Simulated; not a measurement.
**Minibands of KF/MgSe superlattices**

Wanted: band edges and complex bands along the stacking of KF/MgSe. The crystals are KF rock salt(001) and MgSe rock salt(001), on a common net of side 3.833 Å (+0.0 % and -1.6 % against typed lattice constants near PBE's). Layer spacings come from each crystal relaxed along the normal on that net, and the joins take the mean spacing. The stacks are then relaxed. The first steps treat the bulk crystals alone. LDA has lattice constants of its own, so the true strain differs.

Method: LDA DFT, plane waves, PAW files, in the first sound run; inputs show where later runs differ.

### 1. The starting structure

The structure is cubic, space group Fm-3m (No. 225). Conventional cell: a = 5.420 Å, b = 5.420 Å, c = 5.420 Å, α = 90.00°, β = 90.00°, γ = 90.00°. Nearest to F lie 6 K at 2.71 Å. K has 6 F at 2.71 Å nearest. Farther neighbours and most contacts between anions are not listed.

### 2. Relaxing along the normal, strain 0.0001, crystal KF rock salt(001)

The crystal is held to the common net and relaxed along the normal.

input.yaml reads:

```yaml
crystal:
  lattice:
    - [3.833, 0.0, 0.0]
    - [0.0, 3.833, 0.0]
    - [0.0, 0.0, 5.4195235908]
  atoms:
    - { symbol: F, position: [0.0, 0.0, 0.0] }
    - { symbol: K, position: [0.5, 0.5, 0.0] }
    - { symbol: F, position: [0.5, 0.5, 0.5] }
    - { symbol: K, position: [0.0, 0.0, 0.5] }
kpoints:
  mp_grid: { grid: [6, 6, 4] }
scf:
  occupations: { method: fixed }
  max_iter: 120
hamiltonian:
  xc: lda
output: {}
relax:
  f_tol: 0.01
  max_steps: 40
  cell: { fix: [a, b, angles] }
```

Started as:

```sh
$ dft run input.yaml --threads 4 --pin off --max-ram 10240MiB --backend cpu --events-out ev --progress --plain --runs-dir out
```

Numbers of over 12 decimals in the logs are rounded to 6 here.

The log of the run:

```text
Engine: dft, aarch64-unknown-linux-gnu
Pseudopotentials: kind: paw
Pseudopotential: F, paw, valence charge 7, recommended cutoff 420 eV (normal), F.paw
Pseudopotential: K, paw, valence charge 9, recommended cutoff 420 eV (normal), K.paw
Functional definition: SPW92
  exchange = slater_x
  correlation = pw_c
Crystal: 4 atoms, lattice volume = 79.623 Å³
Basis set: ecut = 420 eV, 1539 PW (Γ)
Bands: 20, of which v1, the nominal top of the filled ones, is band 16 counted from 1 (15 counted from 0)
Symmetry: 32 space group operations
Space group: I4/mmm (ITA 139), of the structure as read, at distance tolerance 4.3e-5 Å
k-points: 30 of 144
Non-local potential: F, projectors of the file, l = 0: 2, l = 1: 2, l = 2: 1
Non-local potential: K, projectors of the file, l = 0: 3, l = 1: 2, l = 2: 2
PAW form: soft (Blöchl's): semilocal exchange-correlation on the pseudo side does not see the compensation charge
PAW frozen core: F, regenerated for the run's functional, and the local potential with it (the file was generated under x = pbe(κ = 0.804, μ = 0.219515), c = pbe(β = 0.066725))
PAW frozen core: K, regenerated for the run's functional, and the local potential with it (the file was generated under x = pbe(κ = 0.804, μ = 0.219515), c = pbe(β = 0.066725))
PAW one-centre angular grid: F, 110 points (default); XC on 64 Gauss nodes
PAW one-centre angular grid: K, 110 points (default); XC on 64 Gauss nodes
Initial density: superposition of atomic densities (neutral atoms: chi_scale 0, normalization atom), corrected by the library's trained network
Initial wavefunctions: pseudopotential atomic-orbital guess
Functional: x = slater, c = lda
SCF iter   1: F=—  HF=-4585.425321 eV  |F-HF|=—  |Δ(HF+E_count)|=         —  Δρ=1.56e-2  dr2=1.49e-1  ethr=1.77e-3  ⟨swp⟩=4.6  Hψ=2575  notcnv=0  defer=47
preconditioner: auto → Resta (q_TF=auto, 2.344 Å⁻¹)  ε∞=3.0  [insulator: Δε(μ)=5.305 eV  Ē_g=15.494 eV  n_scr=20 (ndim 8)  ℏωp=22.0 eV  f_vac=0.142  ε∞_Penn≈3.0]
SCF iter   2: F=—  HF=-4585.387972 eV  |F-HF|=—  |Δ(HF+E_count)|=   3.73e-2  Δρ=6.48e-3  dr2=1.30e-2  ethr=4.64e-4  ⟨swp⟩=2.0  Hψ=1319  notcnv=0  defer=52
SCF iter   3: F=—  HF=-4585.384400 eV  |F-HF|=—  |Δ(HF+E_count)|=   3.57e-3  Δρ=2.19e-3  dr2=2.28e-3  ethr=4.06e-5  ⟨swp⟩=2.0  Hψ=1049  notcnv=0  defer=58
SCF iter   4: F=—  HF=-4585.383744 eV  |F-HF|=—  |Δ(HF+E_count)|=   6.56e-4  Δρ=3.07e-4  dr2=8.30e-5  ethr=7.14e-6  ⟨swp⟩=3.0  Hψ=916  notcnv=0  defer=58
SCF iter   5: F=—  HF=-4585.383748 eV  |F-HF|=—  |Δ(HF+E_count)|=   3.53e-6  Δρ=5.92e-5  dr2=2.28e-6  ethr=2.59e-7  ⟨swp⟩=2.0  Hψ=1077  notcnv=0  defer=3
SCF iter   6: F=-4585.383751 eV  HF=-4585.383751 eV  |F-HF|=3.48e-9  |Δ(HF+E_count)|=   2.86e-6  Δρ=1.05e-5  dr2=5.72e-8  ethr=3.13e-10  ⟨swp⟩=2.5  Hψ=2213  notcnv=0
SCF 1 converged in 6 iterations: F = -4585.383751 eV  dr2 = 5.72e-8
  greatest PAW one-centre occupation: 0.985 electrons in one spin orbital (limit 2), on the K atom at site 3 (counted from 0), in its partial waves of l = 0
relax step   1: F+E_penalty+E_count = -4585.38375067 eV  Δ(F+E_penalty+E_count) = +0.000e0 eV  max|allowed force component| = 1.239e-29 eV/Å  Δτ_max = 0.0000 Å  P = -4.438 GPa  Ω = 79.623 Å³  fix = [a, b, alpha, beta, gamma]  reactions: a -4.440, b -4.440 GPa  (6 SCF iters, dr2 threshold 1.00e-7 eV, accepted)
Crystal: 4 atoms, lattice volume = 75.741 Å³
Basis set: ecut = 420 eV, 1513 PW (Γ)
Initial density: handed on by an earlier stage of this run
Initial wavefunctions: those handed on with the density
iter 1 solved again at ethr=5.56e-5 eV; its pass at ethr=3.10e-3 eV (dr2=1.78e-2 eV) is discarded
SCF iter   1: F=—  HF=-4585.472229 eV  |F-HF|=—  |Δ(HF+E_count)|=         —  Δρ=4.66e-3  dr2=1.83e-2  ethr=5.56e-5  ⟨swp⟩=2.0  Hψ=3133  notcnv=0  defer=23
automatic band count: iteration 1 solves 19 bands in place of 20: the levels show a gap, and the empty bands left out lie too high to hold charge; the band table lists the bands solved (type scf.n_extra_bands for more)
preconditioner: auto → Resta (q_TF=auto, 2.363 Å⁻¹)  ε∞=3.1  [insulator: Δε(μ)=5.651 eV  Ē_g=15.530 eV  n_scr=18 (ndim 8)  ℏωp=22.6 eV  f_vac=0.101  ε∞_Penn≈3.1]
SCF iter   2: F=—  HF=-4585.467325 eV  |F-HF|=—  |Δ(HF+E_count)|=   4.90e-3  Δρ=2.78e-3  dr2=2.69e-3  ethr=5.56e-5  ⟨swp⟩=2.1  Hψ=985  notcnv=0  defer=28
SCF iter   3: F=—  HF=-4585.466596 eV  |F-HF|=—  |Δ(HF+E_count)|=   7.30e-4  Δρ=1.01e-3  dr2=7.98e-4  ethr=8.39e-6  ⟨swp⟩=2.0  Hψ=808  notcnv=0  defer=29
SCF iter   4: F=—  HF=-4585.466341 eV  |F-HF|=—  |Δ(HF+E_count)|=   2.55e-4  Δρ=2.30e-4  dr2=4.62e-5  ethr=2.49e-6  ⟨swp⟩=2.7  Hψ=1044  notcnv=0  defer=28
SCF iter   5: F=—  HF=-4585.466336 eV  |F-HF|=—  |Δ(HF+E_count)|=   4.83e-6  Δρ=3.90e-5  dr2=1.22e-6  ethr=1.44e-7  ⟨swp⟩=2.2  Hψ=1059  notcnv=0
SCF iter   6: F=-4585.466337 eV  HF=-4585.466337 eV  |F-HF|=1.41e-8  |Δ(HF+E_count)|=   6.75e-7  Δρ=3.88e-6  dr2=1.46e-8  ethr=1.25e-9  ⟨swp⟩=4.0  Hψ=1981  notcnv=0
SCF 2 converged in 6 iterations: F = -4585.466337 eV  dr2 = 1.46e-8
relax step   2: F+E_penalty+E_count = -4585.46633669 eV  Δ(F+E_penalty+E_count) = -8.259e-2 eV  max|allowed force component| = 1.272e-29 eV/Å  Δτ_max = 0.0000 Å  P = -2.905 GPa  Ω = 75.741 Å³  energy of the carried Pulay correction = +1.064e-2 eV  fix = [a, b, alpha, beta, gamma]  reactions: a -3.788, b -3.788 GPa  (6 SCF iters, dr2 threshold 4.00e-7 eV, accepted)
Crystal: 4 atoms, lattice volume = 74.399 Å³
Basis set: ecut = 420 eV, 1465 PW (Γ)
iter 1 solved again at ethr=6.03e-6 eV; its pass at ethr=3.10e-3 eV (dr2=1.93e-3 eV) is discarded
SCF iter   1: F=—  HF=-4585.473255 eV  |F-HF|=—  |Δ(HF+E_count)|=         —  Δρ=1.52e-3  dr2=1.96e-3  ethr=6.03e-6  ⟨swp⟩=2.0  Hψ=3089  notcnv=0  defer=27
automatic band count: iteration 1 solves 19 bands in place of 20: the levels show a gap, and the empty bands left out lie too high to hold charge; the band table lists the bands solved (type scf.n_extra_bands for more)
preconditioner: auto → Resta (q_TF=auto, 2.370 Å⁻¹)  ε∞=3.1  [insulator: Δε(μ)=5.780 eV  Ē_g=15.613 eV  n_scr=18 (ndim 8)  ℏωp=22.8 eV  f_vac=0.102  ε∞_Penn≈3.1]
SCF iter   2: F=—  HF=-4585.472706 eV  |F-HF|=—  |Δ(HF+E_count)|=   5.48e-4  Δρ=9.32e-4  dr2=3.19e-4  ethr=6.03e-6  ⟨swp⟩=2.0  Hψ=895  notcnv=0  defer=28
SCF iter   3: F=—  HF=-4585.472618 eV  |F-HF|=—  |Δ(HF+E_count)|=   8.86e-5  Δρ=3.32e-4  dr2=9.47e-5  ethr=9.98e-7  ⟨swp⟩=2.0  Hψ=854  notcnv=0  defer=5
SCF iter   4: F=—  HF=-4585.472588 eV  |F-HF|=—  |Δ(HF+E_count)|=   2.99e-5  Δρ=7.25e-5  dr2=2.86e-6  ethr=2.96e-7  ⟨swp⟩=2.8  Hψ=1075  notcnv=0  defer=19
SCF iter   5: F=-4585.472589 eV  HF=-4585.472588 eV  |F-HF|=5.22e-8  |Δ(HF+E_count)|=   6.84e-7  Δρ=1.17e-5  dr2=8.65e-8  ethr=1.25e-9  ⟨swp⟩=4.0  Hψ=2027  notcnv=0
SCF 3 converged in 5 iterations: F = -4585.472589 eV  dr2 = 8.65e-8
relax step   3: F+E_penalty+E_count = -4585.47258851 eV  Δ(F+E_penalty+E_count) = -6.252e-3 eV  max|allowed force component| = 3.229e-30 eV/Å  Δτ_max = 0.0000 Å  P = -2.149 GPa  Ω = 74.399 Å³  energy of the carried Pulay correction = +1.445e-2 eV  fix = [a, b, alpha, beta, gamma]  reactions: a -3.536, b -3.536 GPa  (5 SCF iters, dr2 threshold 4.00e-7 eV, accepted)
[...]
relax step   4: F+E_penalty+E_count = -4585.47207635 eV  Δ(F+E_penalty+E_count) = +5.122e-4 eV  max|allowed force component| = 4.782e-30 eV/Å  Δτ_max = 0.0000 Å  P = -2.433 GPa  Ω = 74.874 Å³  energy of the carried Pulay correction = +1.309e-2 eV  fix = [a, b, alpha, beta, gamma]  reactions: a -3.626, b -3.626 GPa  (4 SCF iters, dr2 threshold 4.00e-7 eV, accepted)
[...]
relax step   5: F+E_penalty+E_count = -4585.46468148 eV  Δ(F+E_penalty+E_count) = +7.395e-3 eV  max|allowed force component| = 1.948e-30 eV/Å  Δτ_max = 0.0000 Å  P = -2.637 GPa  Ω = 74.874 Å³  fix = [a, b, alpha, beta, gamma]  reactions: a -3.771, b -3.771 GPa  stress off target by 3.70e-1 GPa on what of the cell is left free  SCF on the basis re-selected at this cell (its energy is not comparable with the rows above)  (6 SCF iters)
[...]
relax step   6: F+E_penalty+E_count = -4585.46573072 eV  Δ(F+E_penalty+E_count) = -1.049e-3 eV  max|allowed force component| = 1.198e-29 eV/Å  Δτ_max = 0.0000 Å  P = -2.478 GPa  Ω = 74.612 Å³  energy of the carried Pulay correction = +7.526e-4 eV  fix = [a, b, alpha, beta, gamma]  reactions: a -3.722, b -3.722 GPa  (4 SCF iters, dr2 threshold 3.42e-7 eV, accepted)
iter 1 solved again at ethr=3.85e-8 eV; its pass at ethr=3.10e-3 eV (dr2=1.23e-5 eV) is discarded
SCF iter   1: F=—  HF=-4585.464825 eV  |F-HF|=—  |Δ(HF+E_count)|=         —  Δρ=4.84e-5  dr2=3.06e-7  ethr=3.85e-8  ⟨swp⟩=3.5  Hψ=4258  notcnv=0  defer=53
preconditioner: auto → Resta (q_TF=auto, 2.369 Å⁻¹)  ε∞=2.8  [insulator: Δε(μ)=5.810 eV  Ē_g=18.211 eV  n_scr=18 (ndim 8)  ℏωp=24.3 eV  f_vac=0.105  ε∞_Penn≈2.8]
SCF iter   2: F=—  HF=-4585.464825 eV  |F-HF|=—  |Δ(HF+E_count)|=   5.10e-9  Δρ=2.29e-5  dr2=1.13e-7  ethr=9.56e-10  ⟨swp⟩=2.0  Hψ=984  notcnv=0  defer=41
SCF iter   3: F=—  HF=-4585.464825 eV  |F-HF|=—  |Δ(HF+E_count)|=   1.92e-8  Δρ=9.92e-6  dr2=2.79e-8  ethr=3.53e-10  ⟨swp⟩=2.0  Hψ=780  notcnv=0  defer=41
SCF iter   4: F=—  HF=-4585.464825 eV  |F-HF|=—  |Δ(HF+E_count)|=   2.77e-9  Δρ=1.08e-6  dr2=8.62e-10  ethr=8.72e-11  ⟨swp⟩=2.0  Hψ=1020  notcnv=0  defer=41
SCF iter   5: F=-4585.464825 eV  HF=-4585.464825 eV  |F-HF|=1.46e-11  |Δ(HF+E_count)|=  4.85e-10  Δρ=2.08e-7  dr2=2.81e-11  ethr=1.00e-12  ⟨swp⟩=2.4  Hψ=2183  notcnv=0
SCF 7 converged in 5 iterations: F = -4585.464825 eV  dr2 = 2.81e-11
relax step   7: F+E_penalty+E_count = -4585.46482504 eV  Δ(F+E_penalty+E_count) = +9.057e-4 eV  max|allowed force component| = 1.408e-29 eV/Å  Δτ_max = 0.0000 Å  P = -2.490 GPa  Ω = 74.612 Å³  fix = [a, b, alpha, beta, gamma]  reactions: a -3.727, b -3.727 GPa  stress off target by 1.50e-2 GPa on what of the cell is left free  SCF on the basis re-selected at this cell (its energy is not comparable with the rows above)  (5 SCF iters)
basis re-selected at this cell: Δ(F+E_penalty+E_count) = +9.057e-4 eV, ΔP = -0.012 GPa vs the last step (what re-selecting the basis moved, of the pressure what is left beyond the Pulay correction that the steps carried, after the strain that the cell walked since its last selection, with what the two solves' SCF thresholds leave and, on support functions, any second-order correction that the steps lacked; it is no m [...]
SCF converged after 5 iterations
Free energy (F): -4585.464825 eV
Harris-Foulkes:  -4585.464825 eV  (|F-HF|=1.46e-11)
Internal energy: -4585.464825 eV  (E = F + TS)
E sigma→0 (E₀):  -4585.464825 eV
Fermi energy:    1.252675 eV
--- Per-component energies (eV) ---
  E_band       = -252.379653
  E_kinetic    = 919.601793
  E_local      = -2203.981977  (includes V_loc(G=0)·N_el)
  E_nonlocal   = 182.066173
  E_hartree    = 787.933694
  E_xc         = -423.791552
  E_vxc        = -531.418337  (∫ρ·V_xc dr)
  E_paw        = -1859.952660  (= ΣΔE_a)
  E_vpaw       = -194.518637  (= ΣTr[D̂ρ^β])
  E_aug_tail   = 0.004034  (compensation charges beyond the density's cutoff)
  E_ewald      = -1988.085833
  E_core_change = 0.741503  (= ΣΔE_core)
  E_smearing   = -0.000000  (= −TS)
  E_closure    = 0.000000  (closes the sum)
  Σ components = -4585.464825   (vs F -4585.464825, Δ=0.00e0)
--- Forces (eV/Å), atoms counted from 1 ---
  atom   1  F     -0.00000000     0.00000000     0.00000000
  atom   2  K     -0.00000000     0.00000000     0.00000000
  atom   3  F     -0.00000000     0.00000000     0.00000000
  atom   4  K     -0.00000000    -0.00000000     0.00000000
  max |Σ_I F_I| component: 5.04e-29 eV/Å
--- Stress (GPa, compression-positive) ---
       -3.727259       0.000000      -0.000000
        0.000000      -3.727259       0.000000
       -0.000000       0.000000      -0.015007
  P = ⅓ Tr σ = -2.4898 GPa (-24.898 kbar)
--- Relaxed structure (5 steps of the walk, 5 accepted, 2 SCFs on fresh bases) ---
  F+E_penalty+E_count = -4585.46482504 eV   max|allowed force component| = 1.408e-29 eV/Å   (the final SCF, on the basis selected at the relaxed cell)
  cell:  # Å, volume = 74.6118 Å³
    - [3.833, 0, 0.0]
    - [0, 3.833, 0.0]
    - [0.0, 0.0, 5.078433]
  atoms:
    - { symbol: F, position: [0, 0, 0.0] }
    - { symbol: K, position: [0.500000, 0.500000, 0.0] }
    - { symbol: F, position: [0.500000, 0.500000, 0.5] }
    - { symbol: K, position: [0, 0, 0.5] }
```

Elapsed: 3.8 s, on 4 threads of Arm Neoverse V1, shared host; peak memory 0.41 GiB; 14 s of CPU time.

The steps of the relaxation:

| step | energy less that of the first step (eV) | largest force component (eV/Å) | pressure (GPa) | volume (Å³) |
| --- | --- | --- | --- | --- |
| 1 | 0.0000 | 0.0000 | -4.44 | 79.62 |
| 2 | -0.0826 | 0.0000 | -2.91 | 75.74 |
| 3 | -0.0888 | 0.0000 | -2.15 | 74.40 |
| 4 | -0.0883 | 0.0000 | -2.43 | 74.87 |
| 5* | -0.0809 | 0.0000 | -2.64 | 74.87 |
| 6 | -0.0820 | 0.0000 | -2.48 | 74.61 |
| 7* | -0.0811 | 0.0000 | -2.49 | 74.61 |

Relaxation steps marked * repeat the geometry before them on a plane-wave basis chosen anew for their cell, so energy and pressure can jump there.

Forces are held to the 32 operations that the run works with; a distortion that breaks them can't arise in this run.

| cell as run | before | after | change |
| --- | --- | --- | --- |
| a (Å) | 3.833 | 3.833 | +0.0 % |
| b (Å) | 3.833 | 3.833 | +0.0 % |
| c (Å) | 5.420 | 5.078 | -6.3 % |
| volume (Å³/atom) | 19.91 | 18.65 | -6.3 % |

The relaxed structure:

```xyz
4
Lattice="3.8330 0.0000 0.0000 0.0000 3.8330 0.0000 0.0000 0.0000 5.0784" Properties=species:S:1:pos:R:3 pbc="T T T"
F     0.0000    0.0000    0.0000
K     1.9165    1.9165    0.0000
F     1.9165    1.9165    2.5392
K     0.0000    0.0000    2.5392
```

This step gave:

```yaml
free_energy: -4585.4648 eV
fermi_energy: 1.253 eV
pressure: -2.490 GPa
```

### 3. Band edges, strain 0.0001, crystal KF rock salt(001)

The band edges of this cell are searched, off the mesh as well.

input.yaml reads:

```yaml
crystal:
  lattice:
    - [3.833, 0.0, 0.0]
    - [0.0, 3.833, 0.0]
    - [0.0, 0.0, 5.0784325863]
  atoms:
    - { symbol: F, position: [0.0, 0.0, 0.0] }
    - { symbol: K, position: [0.5, 0.5, 0.0] }
    - { symbol: F, position: [0.5, 0.5, 0.5] }
    - { symbol: K, position: [0.0, 0.0, 0.5] }
kpoints:
  mp_grid: { grid: [6, 6, 6] }
  band_path: { path: [VBM, CBM], npoints: 24 }
scf:
  occupations: { method: fixed }
  max_iter: 120
hamiltonian:
  xc: lda
output:
  eigenvalues: true
checkpoint:
  write: KF.run
  compress: false
  write_wavefunctions: false
```

The log of the run:

```text
[...]
Crystal: 4 atoms, lattice volume = 74.612 Å³
Basis set: ecut = 420 eV, 1481 PW (Γ)
Bands: 20, of which v1, the nominal top of the filled ones, is band 16 counted from 1 (15 counted from 0)
Symmetry: 32 space group operations
[...]
k-points: 40 of 216
[...]
SCF iter   1: F=—  HF=-4585.507542 eV  |F-HF|=—  |Δ(HF+E_count)|=         —  Δρ=1.63e-2  dr2=1.49e-1  ethr=1.77e-3  ⟨swp⟩=4.5  Hψ=3397  notcnv=0  defer=65
[...]
SCF iter   6: F=-4585.464918 eV  HF=-4585.464918 eV  |F-HF|=1.39e-8  |Δ(HF+E_count)|=   2.41e-6  Δρ=1.04e-5  dr2=5.39e-8  ethr=3.13e-10  ⟨swp⟩=3.1  Hψ=3211  notcnv=0
SCF 1 converged in 6 iterations: F = -4585.464918 eV  dr2 = 5.39e-8
[...]
NSCF: frozen V_eff on 40 k-points
[...]
SCF converged after 6 iterations
Free energy (F): -4585.464918 eV
[...]
Internal energy: -4585.464918 eV  (E = F + TS)
E sigma→0 (E₀):  -4585.464918 eV
Fermi energy:    1.252865 eV
[...]
--- Band table (eV; the first three rows and the last of 40) ---
  k-point 0: bands = [... 12 lower, 1.1075, 1.1254, 1.1254, 1.2529, 7.0625, 8.9451, 11.4993, 11.6479]
  k-point 1: bands = [... 12 lower, 1.0640, 1.0736, 1.1118, 1.1118, 7.3260, 9.0786, 10.9484, 11.6712]
  k-point 2: bands = [... 12 lower, 1.0561, 1.0561, 1.0829, 1.0829, 7.9946, 9.4721, 9.9244, 10.8911]
  k-point 39: bands = [... 12 lower, 0.9380, 0.9380, 0.9380, 0.9380, 10.8132, 10.8132, 10.8132, 10.8132]
```

Elapsed: 2 s, on 4 threads; peak memory 0.39 GiB.

Reading the cycles: dr2 is the Hartree energy of the density residual (eV), the measure of convergence; HF is the Harris–Foulkes estimate of the energy, which meets the free energy F at convergence.

This step gave:

| Property | Result |
| --- | --- |
| free energy | -4585.4649 eV |
| gap on the k-mesh | 5.810 eV |
| gap on path | 5.810 eV, by band count; negative where bands overlap |
| edge places on path | 0, 0 1/A along the path |

Levels at VBM (eV): -0.18, -0.18, -0.15, -0.13, -0.13, 0.00, 5.81, 7.69.

The searched edges give 5.81 eV, as on the mesh.

(Part 1 of 5 ends here.)

[Logs are printed without paths, hosts, clocks, repeated set-up lines and the standing remarks that a program may print on its own settings, such as how far it seeks lower states.]

[Hosts, paths, dates, database ids (printed as entryN), source tags and the programs' standing remarks are cut or masked in the printed files.]
